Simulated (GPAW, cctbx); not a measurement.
## RbAu: deformation density and structure factors from DFT

Question: by how much does bonding change the X-ray structure factors of RbAu, how firmly does DFT give the change, and what does a routine refinement make of it?

The structure was built from the caesium chloride structure type, with a starting volume within about 10 % of a database entry's, and then relaxed; it need not be the stable form. All numbers below are calculated.

## 1. Relax the structure

The density hangs on the geometry, so cell and atoms are relaxed first, with the symmetry held. The cutoff is set higher than for the density because stress converges slowly with plane waves.

Settings: GPAW 26.7.0, PBE, 570 eV, 5×5×5 k-points, Fermi–Dirac width 0.1 eV, BFGS to 0.03 eV/Å.

```text
cell
1.0
     4.240720045    0.000000000    0.000000000
     0.000000000    4.240720045    0.000000000
     0.000000000    0.000000000    4.240720045
Rb Au
1 1
Direct
0.000000000 0.000000000 0.000000000
0.500000000 0.500000000 0.500000000
```

```console
$ OMP_NUM_THREADS=1 mpirun -n 4 gpaw python run.py > gpaw.log
```

```text
BFGS:    0       -4.640464        0.086721
BFGS:    1       -4.640775        0.082336
BFGS:    2       -4.643132        0.011591
cell  4.1891 4.1891 4.1891  90.00 90.00 90.00
volume 73.512 A^3, largest force 0.000 eV/A, largest stress 0.05 GPa
```

After 2 steps the volume has changed by -3.6 % and the energy by -0.003 eV; the largest stress left is 0.05 GPa. It took 8.5 s on 4 cores of Arm Neoverse V2 (shared host), peak memory 0.67 GiB.

Relaxed structure: Pm-3m (no. 221), a = 4.1891 Å, b = 4.1891 Å, c = 4.1891 Å, α = 90.00°, β = 90.00°, γ = 90.00°.

```
atom  mult.    x    y    z
 Au1      1  1/2  1/2  1/2
 Rb1      1    0    0    0
```

## 2. Density and charge transfer

X-rays see the whole electron density, so the PAW density is rebuilt with its core regions. Subtracting spherical free atoms from the same code cancels the cores and leaves the deformation density Δρ, the part due to bonding.

Settings: PBE, 450 eV, 6×6×6 k-points, Fermi–Dirac width 0.1 eV; primitive cell of 2 atoms.

```console
$ OMP_NUM_THREADS=1 mpirun -n 4 gpaw python run.py > gpaw.log
```

```text
|iter:   1|       0s |   -4.806652 | -0.44 |       |
|iter:   2|       0s |   -4.776290 | -2.58 | -1.29 |
|iter:   3|       0s |   -4.615929 | -1.97 | -1.33 |
...
|iter:   6|       1s |   -4.614388c| -4.77 | -2.82 |
|iter:   7|       1s |   -4.614412c| -6.12 | -3.36 |
|iter:   8|       1s |   -4.614413c| -7.63c| -4.38c|
```

```text
grid (42, 42, 42)  electrons 116.000  moved by bonding 0.353 e
deformation density beyond 0.5 A of the nuclei: max 0.028, min -0.094 e/A^3
atom        x       y       z   Voronoi charge  moment
Au1    0.5000  0.5000  0.5000     -0.219       0.00
Rb2    0.0000  0.0000  0.0000      0.219       0.00
mean inner potential of superposed free atoms 14.196 V
total magnetic moment 0.000 muB
```

Deformation density in a plane through the shortest contact of the Au atom at the origin, in 0.01 e/Å³ (clipped at ±99); x from -1.6 to 5.2 Å, y from 2.4 down to -2.4 Å:

```text
  2   1   0  -1  -1   0   0  -1  -1  -1  -1   1   2   3   2   2
  1   0   0   0   0   0  -1  -1  -1  -1  -1   0   1   2   2   2
  0   0   1   1   1   1   0  -1  -1  -1  -1  -1   0   0   0   0
  0   1   2   2   3   2   1   0  -1  -1  -1  -1   0  -1  -1   0
  1   2   2  -1  -1   2   2   1  -1  -1  -1   0   0   0  -1   0
  1   3  -2  -5  -6  -2   3   1   0   0   0  -1  -1   0   0   0
  1   3  -6   .   .  -6   3   1   0   0   0   .   .   0   0   0
  1   3  -2  -6  -5  -2   3   1   0   0   0  -1  -1   0   0   0
  0   2   2  -1  -1   2   2   1   0  -1   0   0   0  -1  -1  -1
  0   1   2   3   3   2   1   0   0  -1  -1   0  -1  -1  -1  -1
 -1   0   1   1   1   1   0   0   0   0   0   0  -1  -1  -1  -1
 -1  -1   0   0   0   0   0   1   2   2   2   1   0  -1  -1  -1
 -1   0   0  -1  -1   0   1   2   2   2   3   2   1  -1  -1  -1
```

Atoms in or within 0.15 Å of the plane: Au (0.0, 0.0), Rb (3.6, 0.0) Å. Dots mark points within about 0.45 Å of a nucleus; large values next to them are atomic features.

Au gains most (-0.22 e) and Rb loses most (+0.22 e), as electronegativity suggests. Along the shortest contact from the Au atom at the map's origin, Au–Rb at 3.63 Å, Δρ is +0.01 e/Å³ at the midpoint and highest, +0.03, 1.27 Å from Au (points within 0.5 Å of a nucleus left out): little piles up between the atoms, as in an ionic contact (the run has a band gap). Point values carry grid noise of about 0.01 e/Å³. The run needed 8 iterations, 5.1 s.

## 3. From the density to structure factors

The Fourier components of Δρ, added to those of the free atoms, give the static X-ray structure factors; the Mott–Bethe relation turns them into the Fourier components V of the potential that fast electrons feel.

```text
static structure factors of the conventional cell: F in electrons, V (Mott-Bethe) in volts
   h  k  l      d  |F| table  |F| free   |F| DFT   change   |V| free  |V| DFT  change %
   0  1  0  4.1891    40.718    40.634    40.748    0.114     1.495    1.370     -8.3
   0  1  1  2.9621   100.655   100.609   100.568   -0.041     8.420    8.443      0.3
   1  1  1  2.4186    37.650    37.605    37.446   -0.159     1.603    1.661      3.6
   0  2  0  2.0945    91.749    91.712    91.577   -0.135     6.644    6.681      0.6
   0  2  1  1.8734    35.464    35.399    35.295   -0.104     1.445    1.467      1.6
   1  2  1  1.7102    85.427    85.366    85.294   -0.073     5.586    5.600      0.2
   0  2  2  1.4811    80.563    80.496    80.463   -0.034     4.856    4.860      0.1
   1  2  2  1.3964    32.144    32.093    32.085   -0.008     1.204    1.205      0.1
   0  3  0  1.3964    32.144    32.093    32.077   -0.016     1.204    1.206      0.2
   0  3  1  1.3247    76.623    76.570    76.556   -0.014     4.314    4.316      0.0
   1  3  1  1.2631    30.805    30.786    30.795    0.009     1.115    1.115     -0.1
   2  2  2  1.2093    73.322    73.289    73.296    0.007     3.894    3.894     -0.0
   0  3  2  1.1618    29.636    29.649    29.669    0.020     1.040    1.038     -0.2
   1  3  2  1.1196    70.489    70.471    70.487    0.017     3.558    3.557     -0.0
```

The largest X-ray change is -0.16 e on 111, 0.4 % of |F|. For electrons V goes as (Z − F)/g², so a change of F counts against Z − F, which is small at low angle and wherever the atoms' terms cancel: |V| of 010 moves by -8.3 % (1.50 to 1.37 V) against +0.3 % in |F|. The tabulated Hartree–Fock atoms differ from the free DFT atoms by up to 0.08 e, so the choice of reference atom matters too.

## 4. The functional ladder

The same geometry is run with other functionals, to see whether the bonding signal is larger than the spread between approximations. Free atoms are LDA for LDA and PBE otherwise; meta-GGAs and hybrids keep PBE cores. Any other changed setting is in the row's label.

```csv
run,ΔF 111 (e),ΔF 020 (e),ΔF 010 (e),q(Au) (e),moved (e),time
PBE,-0.159,-0.135,+0.114,-0.219,0.353,5.1 s
LDA,-0.155,-0.137,+0.105,-0.206,0.339,4.9 s
RPBE,-0.160,-0.128,+0.127,-0.233,0.371,5.2 s
r2SCAN,-0.139,-0.115,+0.145,-0.242,0.354,11 s
PBE 300 eV,-0.160,-0.135,+0.114,-0.218,0.353,4.2 s
PBE 650 eV,-0.159,-0.135,+0.114,-0.218,0.351,6.1 s
PBE 2×2×2,-0.134,-0.153,+0.140,-0.236,0.372,4.2 s
PBE width 1.2 (unsound),-0.189,-0.141,-0.041,-0.081,0.312,6.3 s
```

At the base's settings ΔF(111) spans -0.160 to -0.139 e, a spread of 13 % of the PBE value; over the three listed reflections the spread is at most 35 %, so the sign holds and the size hangs on the functional. The run marked unsound (smearing far too wide) misses ΔF(111) by 0.030 e. Times are from shared hosts.

## 5. Refining ordinary atoms against data with bonding

Routine crystallography fits spherical atoms. To see the bias, intensities are simulated from tabulated atoms plus the DFT change ΔF, so that bonding alone can misfit (4800 reflections of the full sphere, merged to the counts below, to 0.4 Å, 1.5 % proportional noise plus counting noise, assumed isotropic U as listed, Δρ smeared by the mean U) and refined with cctbx over different ranges.

| range | data | R1 | GooF | U Au1 (true 0.0051) | U Rb1 (true 0.0068) | largest shift (Å) | Δρ max, min (e/Å³) |
| --- | --- | --- | --- | --- | --- | --- | --- |
| all data | 160 | 0.0020 | 1.00 | 0.0051 | 0.0068 | 0.0000 | 0.16, -0.25 |
| low resolution, d > 0.84 | 24 | 0.0021 | 1.10 | 0.0050 | 0.0067 | 0.0000 | 0.08, -0.14 |
| high order, d < 0.75 | 127 | 0.0020 | 0.95 | 0.0051 | 0.0068 | 0.0000 | 0.13, -0.21 |
| occupancies free, d > 0.7 | 39 | 0.0018 | 1.10 | 0.0051 | 0.0068 | 0.0000 | 0.08, -0.12 |

With all data GooF is 1.00, so at this noise the bonding hardly shows; the top residual peak, near noise level, lies 1.62 Å from Au and 2.24 Å from Rb. No U is off by more than 3 s.u. at low resolution. Symmetry fixes every coordinate, so the shifts are zero by construction. With Au1 held at 1 and the scale free, the other occupancies refine to Rb1 1.000(0.002), within three s.u. of full.

## 6. Answer

Bonding moves 0.35 e in the primitive cell of RbAu and changes the structure factors of the conventional cell in the table above by at most 0.16 e (111, 0.4 %). The shortest bond, Au–Rb, has Δρ = +0.01 e/Å³ at its midpoint, which with the charge transfer marks a mainly ionic contact. At the base's settings ΔF(111) spans -0.160 to -0.139 e, a spread of 13 % of the PBE value; over the three listed reflections the spread is at most 35 %, so the sign holds and the size hangs on the functional. With all data GooF is 1.00, so at this noise the bonding hardly shows. Limits: static density, frozen cores, no spin–orbit coupling.

[Outputs are excerpts: Python notices, other lines and further rows are left out; steps that failed or that the build refused (PBEsol, TPSS) are not shown.]

[Logs are printed without paths, hosts, clocks, repeated set-up lines and the standing remarks that a program may print on its own settings, such as how far it seeks lower states.]
